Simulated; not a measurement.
## 1 ML V on Pt(111), fcc site, 4 substrate layers: which magnetic order is lowest

Wanted: the moments of 1 ML V on Pt(111), fcc site, 4 substrate layers and the energy of each order that was tried.

Calculated with an electronic-structure code; PBE; plane-wave spin-polarised DFT, collinear, default PAW files, relaxation of atoms.

### 1. Starting point

The cell holds 5 atoms: 4 Pt and 1 V. Cell: a = 2.773 Å, b = 2.773 Å, c = 23.000 Å, α = 90.0°, β = 90.0°, γ = 120.0°. pseudomorphic film on the measured substrate lattice, hard-sphere layer spacings, unrelaxed, 14 A of vacuum. Vacuum lies along c.

### 2. A first, coarse relaxation

The atoms that the input leaves free are moved downhill until their forces fall under the threshold; the cell stays fixed.

The input, input.yaml:

```yaml
crystal:
  lattice:
    - [2.773131, 0.0, 0.0]
    - [-1.386566, 2.401602, 0.0]
    - [0.0, 0.0, 22.999732]
  atoms:
    - { symbol: Pt, position: [0.0, 0.0, 0.304351], spin: 0.6 }
    - { symbol: Pt, position: [0.666667, 0.333333, 0.402798], spin: 0.6 }
    - { symbol: Pt, position: [0.333333, 0.666667, 0.501245], spin: 0.6 }
    - { symbol: Pt, position: [0.0, 0.0, 0.599692], spin: 0.6 }
    - { symbol: V, position: [0.666667, 0.333333, 0.695649], spin: 1.5 }
magnetization:
  spin_polarized: true
kpoints:
  mp_grid: { grid: [10, 10, 1] }
hamiltonian:
  xc: pbe
scf:
  occupations: { method: fermi_dirac, width: 0.1 }
  lower_state_search: "off"
relax:
  adjacent_minimum: "off"
  f_tol: 0.05
  max_steps: 40
```

The run is started by

```sh
dft run input.yaml --threads 4 --pin off --max-ram 8192MiB --backend cpu --events-out ev --progress --plain --runs-dir out
```

Numbers of over 12 decimals in the logs are rounded to 6 here.

Log:

```text
Warning: the atoms were moved onto the symmetric positions of the space group found under crystal.symmetry.tolerance 1.0e-5 (fractional; no operation is sought that the atoms, as they stand in a round, miss by more than twice it, and no atom is moved by as much as it), and the run uses the moved positions. Before a round's move an operation carried an atom to 3.33e-6 Å from where it should land, the largest such dist [...]
Engine: dft, aarch64-unknown-linux-gnu
Pseudopotentials: kind: paw
Pseudopotential: Pt, paw, valence charge 18, recommended cutoff 420 eV (normal), Pt.paw
Pseudopotential: V, paw, valence charge 13, recommended cutoff 420 eV (normal), V.paw
Functional definition: PBE
  parameter kappa = 0.804
  parameter beta = 0.066725
  exchange = pbe_x(kappa = kappa, mu = beta*pi^2/3)
  correlation = pbe_c(beta = beta)
Crystal: 5 atoms, lattice volume = 153.177 Å³
Basis set: ecut = 420 eV, 3005 PW (Γ), exchange–correlation on 40×40×320 points (8 copies of the dense FFT grid, shifted against one another)
Bands: 54, of which v1, the nominal top of the filled ones, is band 43 counted from 1 (42 counted from 0)
Symmetry: 6 space group operations
Space group: P3m1 (ITA 156), of the structure as read, at distance tolerance 5.4e-5 Å
Magnetic group: BNS 156.49 (UNI 1279), of the structure as read, at distance tolerance 5.4e-5 Å
k-points: 14 of 100 (time reversal used)
Non-local potential: Pt, projectors of the file, l = 0: 3, l = 1: 2, l = 2: 2, l = 3: 1
Non-local potential: V, projectors of the file, l = 0: 3, l = 1: 2, l = 2: 3, l = 3: 1
PAW form: soft (Blöchl's): semilocal exchange-correlation on the pseudo side does not see the compensation charge
PAW one-centre angular grid: Pt, 590 points (default); XC on 64 Gauss nodes
PAW one-centre angular grid: V, 590 points (default); XC on 64 Gauss nodes
Initial density: superposition of atomic densities (neutral atoms: chi_scale 0, normalization atom)
Starting moments: Σ|m| = 3.9 μB on 5 of 5 sites
Initial wavefunctions: pseudopotential atomic-orbital guess
Functional: x = pbe(κ = 0.804, μ = 0.219515), c = pbe(β = 0.066725)
SCF iter   1: F=—  HF=-53010.892341 eV  |F-HF|=—  |Δ(HF+E_count)|=         —  Δρ=1.14e-1 (↑1.14e-1 ↓9.84e-2)  dr2=7.35e2  dr2_m=4.26e-1  M=2.162 μB ∫|m|=2.207 μB  β_m=0.30  ethr=3.10e-3  ⟨swp⟩=8.4  Hψ=6370  notcnv=0  defer=8
preconditioner: auto → LDOS  [metal: Δε(μ)=0.042 eV  Ē_g=6.714 eV  σ=0.100 eV  W_gap=0.10  n_scr=18 (ndim 8)  ℏωp=20.1 eV  f_vac=0.455  D(μ)=6.22/eV (n_scr^D=48)]
spin=Collinear: LDOS preconditioning applied to the charge; magnetization (m = ρ↑ − ρ↓) channel mixes plain (no charge-response kernel on spin).
SCF iter   2: F=—  HF=-53005.412618 eV  |F-HF|=—  |Δ(HF+E_count)|=    5.48e0  Δρ=7.74e-2 (↑7.74e-2 ↓6.57e-2)  dr2=2.89e2  dr2_m=2.34e-1  M=2.089 μB ∫|m|=2.146 μB  β_m=0.30  ethr=3.10e-3  ⟨swp⟩=2.5  Hψ=2720  notcnv=0  defer=36
SCF iter   3: F=—  HF=-53003.275348 eV  |F-HF|=—  |Δ(HF+E_count)|=    2.14e0  Δρ=2.21e-2 (↑9.50e-3 ↓2.21e-2)  dr2=9.19e0  dr2_m=1.72e-1  M=1.992 μB ∫|m|=2.017 μB  β_m=0.30  ethr=3.10e-3  ⟨swp⟩=2.5  Hψ=2675  notcnv=0  defer=38
SCF iter   4: F=—  HF=-53003.121197 eV  |F-HF|=—  |Δ(HF+E_count)|=   1.54e-1  Δρ=1.92e-2 (↑1.34e-2 ↓1.92e-2)  dr2=8.77e0  dr2_m=1.65e-1  M=1.700 μB ∫|m|=1.738 μB  β_m=0.30  ethr=3.10e-3  ⟨swp⟩=2.3  Hψ=2316  notcnv=0  defer=41
SCF iter   5: F=—  HF=-53003.081549 eV  |F-HF|=—  |Δ(HF+E_count)|=   3.96e-2  Δρ=9.62e-3 (↑8.40e-3 ↓9.62e-3)  dr2=7.12e-1  dr2_m=9.96e-2  M=1.671 μB ∫|m|=1.711 μB  β_m=0.30  ethr=3.10e-3  ⟨swp⟩=1.1  Hψ=1544  notcnv=0  defer=40
SCF iter   6: F=—  HF=-53003.096848 eV  |F-HF|=—  |Δ(HF+E_count)|=   1.53e-2  Δρ=8.37e-3 (↑8.37e-3 ↓7.11e-3)  dr2=7.43e-2  dr2_m=8.18e-2  M=1.538 μB ∫|m|=1.582 μB  β_m=0.30  ethr=8.37e-4  ⟨swp⟩=2.2  Hψ=2142  notcnv=0  defer=38
[...]
SCF iter  17: F=—  HF=-53003.150712 eV  |F-HF|=—  |Δ(HF+E_count)|=   9.58e-5  Δρ=1.62e-4 (↑1.57e-4 ↓1.62e-4)  dr2=9.70e-5  dr2_m=2.59e-5  M=0.565 μB ∫|m|=0.599 μB  β_m=0.76  ethr=2.84e-7  ⟨swp⟩=2.6  Hψ=2541  notcnv=0  defer=39
iter 18 did not close the SCF: its close was put off for a magnetic moment that had not settled (scf_convergence_deferred on its scf_iter line)
SCF iter  18: F=-53003.150755 eV  HF=-53003.150770 eV  |F-HF|=1.47e-5  |Δ(HF+E_count)|=   5.72e-5  Δρ=6.50e-5 (↑6.28e-5 ↓6.50e-5)  dr2=2.35e-5  dr2_m=4.97e-6  M=0.544 μB ∫|m|=0.579 μB  β_m=0.88  ethr=7.35e-8  ⟨swp⟩=4.6  Hψ=4952  notcnv=0
iter 19 did not close the SCF: its close was put off for a magnetic moment that had not settled (scf_convergence_deferred on its scf_iter line)
SCF iter  19: F=-53003.150760 eV  HF=-53003.150781 eV  |F-HF|=2.08e-5  |Δ(HF+E_count)|=   1.10e-5  Δρ=4.51e-5 (↑4.51e-5 ↓3.65e-5)  dr2=2.30e-5  dr2_m=1.58e-6  M=0.536 μB ∫|m|=0.572 μB  β_m=0.89  ethr=2.76e-8  ⟨swp⟩=2.0  Hψ=4660  notcnv=0
iter 20 did not close the SCF: its close was put off for a magnetic moment that had not settled (scf_convergence_deferred on its scf_iter line)
SCF iter  20: F=-53003.150782 eV  HF=-53003.150783 eV  |F-HF|=6.14e-7  |Δ(HF+E_count)|=   1.98e-6  Δρ=2.63e-5 (↑2.63e-5 ↓1.69e-5)  dr2=9.98e-7  dr2_m=4.75e-7  M=0.530 μB ∫|m|=0.569 μB  β_m=0.90  ethr=2.71e-8  ⟨swp⟩=2.0  Hψ=4420  notcnv=0
SCF iter  21: F=-53003.150782 eV  HF=-53003.150783 eV  |F-HF|=9.99e-7  |Δ(HF+E_count)|=   2.38e-7  Δρ=1.29e-5 (↑1.10e-5 ↓1.29e-5)  dr2=1.24e-6  dr2_m=1.20e-7  M=0.528 μB ∫|m|=0.568 μB  ethr=1.17e-9  ⟨swp⟩=1.0  Hψ=4255  notcnv=0
SCF 1 converged in 21 iterations: F = -53003.150782 eV  dr2 = 1.24e-6
[...]
relax step   1: F+E_penalty+E_count = -53003.15078187 eV  Δ(F+E_penalty+E_count) = +0.000e0 eV  max|allowed force component| = 1.806e0 eV/Å  Δτ_max = 0.0000 Å  (21 SCF iters, dr2 threshold 6.25e-5 eV, accepted)
[...]
relax step   2: F+E_penalty+E_count = -53003.32725064 eV  Δ(F+E_penalty+E_count) = -1.765e-1 eV  max|allowed force component| = 5.474e-1 eV/Å  Δτ_max = 0.1947 Å  (10 SCF iters, dr2 threshold 1.00e-4 eV, accepted)
[...]
relax step   4: F+E_penalty+E_count = -53003.34553296 eV  Δ(F+E_penalty+E_count) = -5.524e-7 eV  max|allowed force component| = 3.517e-2 eV/Å  Δτ_max = 0.0000 Å  (6 SCF iters, accepted)
SCF converged after 6 iterations
Magnetization: 0.4523 μB (42.7261 up, 42.2739 down)
Absolute magnetization: 0.5046 μB (∫|ρ↑−ρ↓|, with the PAW one-centre terms)
Spin contamination: 0.0667 ħ² per cell (⟨S²⟩ above its minimum at these occupations)
Per-site moments (μB) at R_I (Å): [(-0.00279007, 1.143917), (-0.0030165, 1.143917), (-0.00571016, 1.143917), (-0.00806037, 1.073981), (0.310845, 1.073981)]
Free energy (F): -53003.345533 eV
Harris-Foulkes:  -53003.345533 eV  (|F-HF|=1.47e-9)
Internal energy: -53003.078386 eV  (E = F + TS)
E sigma→0 (E₀):  -53003.211959 eV
Entropy (-TS):   -0.267147 eV (-53.429 meV/atom)
Fermi energy:    8.063717 eV
--- Per-component energies (eV) ---
  E_band       = -1860.525393
  E_kinetic    = 2880.801771
  E_local      = -107741.501963  (includes V_loc(G=0)·N_el)
  E_nonlocal   = 754.446182
  E_hartree    = 52484.895263
  E_xc         = -1174.430808
  E_vxc        = -1372.365999  (∫ρ·V_xc dr)
  E_paw        = -38928.571334  (= ΣΔE_a)
  E_vpaw       = -1351.697658  (= ΣTr[D̂ρ^β])
  E_aug_tail   = 0.001096  (compensation charges beyond the density's cutoff)
  E_ewald      = 38721.281408
  E_smearing   = -0.267147  (= −TS)
  E_closure    = -0.000000  (closes the sum)
  Σ components = -53003.345533   (vs F -53003.345533, Δ=0.00e0)
--- Forces (eV/Å), atoms counted from 1 ---
  atom   1  Pt    -0.00000000     0.00000000    -0.00253675
  atom   2  Pt    -0.00000000     0.00000000     0.00401706
  atom   3  Pt     0.00000000    -0.00000000     0.03517093
  atom   4  Pt     0.00000000    -0.00000000    -0.01585833
  atom   5  V      0.00000000    -0.00000000    -0.02076405
  max |Σ_I F_I| component: 2.89e-5 eV/Å
--- Relaxed structure (4 steps of the walk, 4 accepted, 0 SCFs on fresh bases) ---
  F+E_penalty+E_count = -53003.34553296 eV   max|allowed force component| = 3.517e-2 eV/Å
  atoms:
    - { symbol: Pt, position: [-3.482117673468794e-17, -1.480297304213381e-17, 0.297228] }
    - { symbol: Pt, position: [0.666667, 0.333333, 0.399562] }
    - { symbol: Pt, position: [0.333333, 0.666667, 0.501729] }
    - { symbol: Pt, position: [-3.9549639423580415e-17, -1.4802972473767468e-17, 0.607975] }
    - { symbol: V, position: [0.666667, 0.333333, 0.697241] }
```

Run time: 32 s. Hardware: 4 threads of Arm Neoverse V1, shared host; peak memory 0.5 GiB.

The steps of the relaxation:

```tsv
step	energy less that of the first step (eV)	largest force component (eV/Å)
1	0.0000	1.8064
2	-0.1765	0.5474
3	-0.1948	0.0351
4	-0.1948	0.0352
```

The run keeps the 6 symmetry operations that it works with, so distortions that break them were not tested.

The atoms that moved most (Å):

```tsv
atom	dx	dy	dz	length
Pt4	0.000	0.000	0.190	0.190
Pt1	0.000	0.000	-0.164	0.164
Pt2	0.000	0.000	-0.074	0.074
V5	0.000	0.000	0.037	0.037
Pt3	0.000	0.000	0.011	0.011
```

Final coordinates:

```cif
data_structure
_symmetry_space_group_name_H-M 'P 1'
_symmetry_Int_Tables_number 1
_cell_length_a 2.7731
_cell_length_b 2.7731
_cell_length_c 22.9997
_cell_angle_alpha 90.000
_cell_angle_beta 90.000
_cell_angle_gamma 120.000
_cell_volume 153.18
loop_
_atom_site_label
_atom_site_type_symbol
_atom_site_fract_x
_atom_site_fract_y
_atom_site_fract_z
_atom_site_occupancy
Pt1 Pt 0.00000 0.00000 0.29723 1
Pt2 Pt 0.66667 0.33333 0.39956 1
Pt3 Pt 0.33333 0.66667 0.50173 1
Pt4 Pt 0.00000 0.00000 0.60797 1
V5 V 0.66667 0.33333 0.69724 1
```

The relaxation ends 39 meV an atom lower, with a largest force component of 0.035 eV/Å.

### 3. Relaxing the structure

The relaxation goes on from the geometry reached so far.

The input, input.yaml:

```yaml
crystal:
  lattice:
    - [2.77313106, 2.9e-07, 0.0]
    - [-1.38656578, 2.4016018, 0.0]
    - [0.0, 0.0, 22.999732]
  atoms:
    - { symbol: Pt, position: [0.0, 0.0, 0.29722803], spin: 0.6 }
    - { symbol: Pt, position: [0.66666667, 0.33333333, 0.39956172], spin: 0.6 }
    - { symbol: Pt, position: [0.33333333, 0.66666667, 0.50172923], spin: 0.6 }
    - { symbol: Pt, position: [0.0, 0.0, 0.60797464], spin: 0.6 }
    - { symbol: V, position: [0.66666667, 0.33333333, 0.69724138], spin: 1.5 }
magnetization:
  spin_polarized: true
kpoints:
  mp_grid: { grid: [16, 16, 1] }
hamiltonian:
  xc: pbe
scf:
  occupations: { method: fermi_dirac, width: 0.1 }
  lower_state_search: "off"
relax:
  adjacent_minimum: "off"
  f_tol: 0.01
  max_steps: 60
```

Log:

```text
[...]
Crystal: 5 atoms, lattice volume = 153.177 Å³
Basis set: ecut = 420 eV, 3005 PW (Γ), exchange–correlation on 40×40×320 points (8 copies of the dense FFT grid, shifted against one another)
Bands: 54, of which v1, the nominal top of the filled ones, is band 43 counted from 1 (42 counted from 0)
Symmetry: 6 space group operations
[...]
k-points: 30 of 256 (time reversal used)
[...]
Starting moments: Σ|m| = 3.9 μB on 5 of 5 sites
[...]
SCF iter   1: F=—  HF=-53010.938314 eV  |F-HF|=—  |Δ(HF+E_count)|=         —  Δρ=1.11e-1 (↑1.11e-1 ↓9.78e-2)  dr2=7.28e2  dr2_m=3.63e-1  M=2.334 μB ∫|m|=2.367 μB  β_m=0.30  ethr=3.10e-3  ⟨swp⟩=8.3  Hψ=13915  notcnv=0  defer=12
[...]
SCF iter  22: F=-53003.362884 eV  HF=-53003.362884 eV  |F-HF|=2.11e-8  |Δ(HF+E_count)|=   3.11e-8  Δρ=1.50e-6 (↑1.20e-6 ↓1.50e-6)  dr2=2.54e-8  dr2_m=2.29e-9  M=0.424 μB ∫|m|=0.471 μB  ethr=1.61e-10  ⟨swp⟩=1.0  Hψ=8142  notcnv=0
SCF 1 converged in 22 iterations: F = -53003.362884 eV  dr2 = 2.54e-8
[...]
relax step   1: F+E_penalty+E_count = -53003.36288361 eV  Δ(F+E_penalty+E_count) = +0.000e0 eV  max|allowed force component| = 8.237e-2 eV/Å  Δτ_max = 0.0000 Å  (22 SCF iters, dr2 threshold 2.50e-6 eV, accepted)
[...]
relax step   2: F+E_penalty+E_count = -53003.36166212 eV  Δ(F+E_penalty+E_count) = +1.221e-3 eV  max|allowed force component| = 1.099e-1 eV/Å  Δτ_max = 0.0287 Å  (10 SCF iters, dr2 threshold 4.24e-7 eV, rejected (line search))
[...]
relax step   4: F+E_penalty+E_count = -53003.36341975 eV  Δ(F+E_penalty+E_count) = -1.866e-5 eV  max|allowed force component| = 1.676e-3 eV/Å  Δτ_max = 0.0016 Å  (9 SCF iters, accepted)
SCF converged after 9 iterations
Magnetization: 0.4290 μB (42.7145 up, 42.2855 down)
Absolute magnetization: 0.4762 μB (∫|ρ↑−ρ↓|, with the PAW one-centre terms)
[...]
Per-site moments (μB) at R_I (Å): [(-0.0036148, 1.143917), (-0.00182988, 1.143917), (-0.00482142, 1.143917), (-0.00631228, 1.075192), (0.292694, 1.075192)]
Free energy (F): -53003.363420 eV
[...]
Internal energy: -53003.102525 eV  (E = F + TS)
E sigma→0 (E₀):  -53003.232973 eV
Entropy (-TS):   -0.260894 eV (-52.179 meV/atom)
Fermi energy:    8.059098 eV
[...]
--- Forces (eV/Å), atoms counted from 1 ---
  atom   1  Pt     0.00000000     0.00000000     0.00026458
  atom   2  Pt    -0.00000000     0.00000000    -0.00064483
  atom   3  Pt     0.00000000    -0.00000000    -0.00053541
  atom   4  Pt     0.00000000    -0.00000000    -0.00076529
  atom   5  V     -0.00000000    -0.00000000     0.00167501
  max |Σ_I F_I| component: 5.94e-6 eV/Å
--- Relaxed structure (4 steps of the walk, 3 accepted, 0 SCFs on fresh bases) ---
  F+E_penalty+E_count = -53003.36341975 eV   max|allowed force component| = 1.676e-3 eV/Å
  atoms:
    - { symbol: Pt, position: [-5.140339018456617e-17, 1.4802973628193903e-17, 0.297670] }
    - { symbol: Pt, position: [0.666667, 0.333333, 0.399801] }
    - { symbol: Pt, position: [0.333333, 0.666667, 0.501848] }
    - { symbol: Pt, position: [-5.225347902804994e-17, 1.4802973798887376e-17, 0.607493] }
    - { symbol: V, position: [0.666667, 0.333333, 0.696922] }
```

The job ended after 74 s (4 threads; peak memory 0.66 GiB).

Relaxation path:

```tsv
step	energy less that of the first step (eV)	largest force component (eV/Å)
1	0.0000	0.0824
2	0.0012	0.1099
3	-0.0005	0.0186
4	-0.0005	0.0017
```

Relaxation step 2 was tried and not accepted.

Forces are held to the 6 operations that the run works with; a distortion that breaks them can't arise in this run.

The atoms that moved most (Å):

```tsv
atom	dx	dy	dz	length
Pt4	0.000	0.000	-0.011	0.011
Pt1	0.000	0.000	0.010	0.010
V5	0.000	0.000	-0.007	0.007
Pt2	0.000	0.000	0.006	0.006
```

The relaxed structure:

```xyz
5
Lattice="2.7731 0.0000 0.0000 -1.3866 2.4016 0.0000 0.0000 0.0000 22.9997" Properties=species:S:1:pos:R:3
Pt    0.0000    0.0000    6.8463
Pt    1.3866    0.8005    9.1953
Pt    0.0000    1.6011   11.5424
Pt    0.0000    0.0000   13.9722
V     1.3866    0.8005   16.0290
```

### 4. Order 1, typed as ferro +++++

The density is converged from the given moments; the state reached depends on that start.

All moments start parallel, the simplest order.

The input, input.yaml:

```yaml
crystal:
  lattice:
    - [2.77313106, 2.9e-07, 0.0]
    - [-1.38656578, 2.4016018, 0.0]
    - [0.0, 0.0, 22.999732]
  atoms:
    - { symbol: Pt, position: [0.0, 0.0, 0.29767006], spin: 0.6 }
    - { symbol: Pt, position: [0.66666667, 0.33333333, 0.39980108], spin: 0.6 }
    - { symbol: Pt, position: [0.33333333, 0.66666667, 0.50184844], spin: 0.6 }
    - { symbol: Pt, position: [0.0, 0.0, 0.60749346], spin: 0.6 }
    - { symbol: V, position: [0.66666667, 0.33333333, 0.69692197], spin: 1.5 }
magnetization:
  spin_polarized: true
kpoints:
  mp_grid: { grid: [16, 16, 1] }
hamiltonian:
  xc: pbe
scf:
  occupations: { method: fermi_dirac, width: 0.1 }
checkpoint:
  write: ground.run
  compress: false
  write_wavefunctions: false
  write_every: 100000
```

Log:

```text
[...]
Crystal: 5 atoms, lattice volume = 153.177 Å³
Basis set: ecut = 420 eV, 3005 PW (Γ)
Bands: 54, of which v1, the nominal top of the filled ones, is band 43 counted from 1 (42 counted from 0)
Symmetry: 6 space group operations
[...]
k-points: 30 of 256 (time reversal used)
[...]
Starting moments: Σ|m| = 3.9 μB on 5 of 5 sites
[...]
SCF iter   1: F=—  HF=-53004.433430 eV  |F-HF|=—  |Δ(HF+E_count)|=         —  Δρ=5.25e-2 (↑5.25e-2 ↓3.97e-2)  dr2=3.18e1  dr2_m=1.58e0  M=0.573 μB ∫|m|=0.582 μB  β_m=0.30  ethr=3.10e-3  ⟨swp⟩=8.3  Hψ=13890  notcnv=0  defer=13
[...]
SCF iter  16: F=-53003.363417 eV  HF=-53003.363417 eV  |F-HF|=1.49e-8  |Δ(HF+E_count)|=   9.00e-9  Δρ=7.15e-7 (↑4.66e-7 ↓7.15e-7)  dr2=1.66e-8  dr2_m=1.18e-10  M=0.429 μB ∫|m|=0.476 μB  ethr=4.05e-11  ⟨swp⟩=1.0  Hψ=8280  notcnv=0
SCF 1 converged in 16 iterations: F = -53003.363417 eV  dr2 = 1.66e-8
[...]
SCF converged after 16 iterations
Magnetization: 0.4290 μB (42.7145 up, 42.2855 down)
Absolute magnetization: 0.4763 μB (∫|ρ↑−ρ↓|, with the PAW one-centre terms)
[...]
Per-site moments (μB) at R_I (Å): [(-0.00361027, 1.143917), (-0.00182253, 1.143917), (-0.00482091, 1.143917), (-0.00631651, 1.075192), (0.292728, 1.075192)]
Free energy (F): -53003.363417 eV
[...]
Internal energy: -53003.102524 eV  (E = F + TS)
E sigma→0 (E₀):  -53003.232971 eV
Entropy (-TS):   -0.260893 eV (-52.179 meV/atom)
Fermi energy:    8.059118 eV
[...]
```

It took 21 s on 4 threads; peak memory 0.63 GiB.

Site moment by atom:

```tsv
atom	site moment (μB)
Pt1	-0.004
Pt2	-0.002
Pt3	-0.005
Pt4	-0.006
V5	0.293
```

The run ends ferromagnetic, with moments up to 0.293 μB; some typed moments fell under 0.15 μB.

(Part 1 of 2 ends here.)

[Logs and program files are shortened in this print: banners, set-up blocks, solver, clock and traceback lines can be left out without a mark of their own.]

[Logs are printed without paths, hosts, clocks, repeated set-up lines and the standing remarks that a program may print on its own settings, such as how far it seeks lower states.]

[Hosts, paths, dates, database ids (printed as entryN), source tags and the programs' standing remarks are cut or masked in the printed files.]

[Where a cell is said to come from a database of computed structures, the database is the Materials Project.]
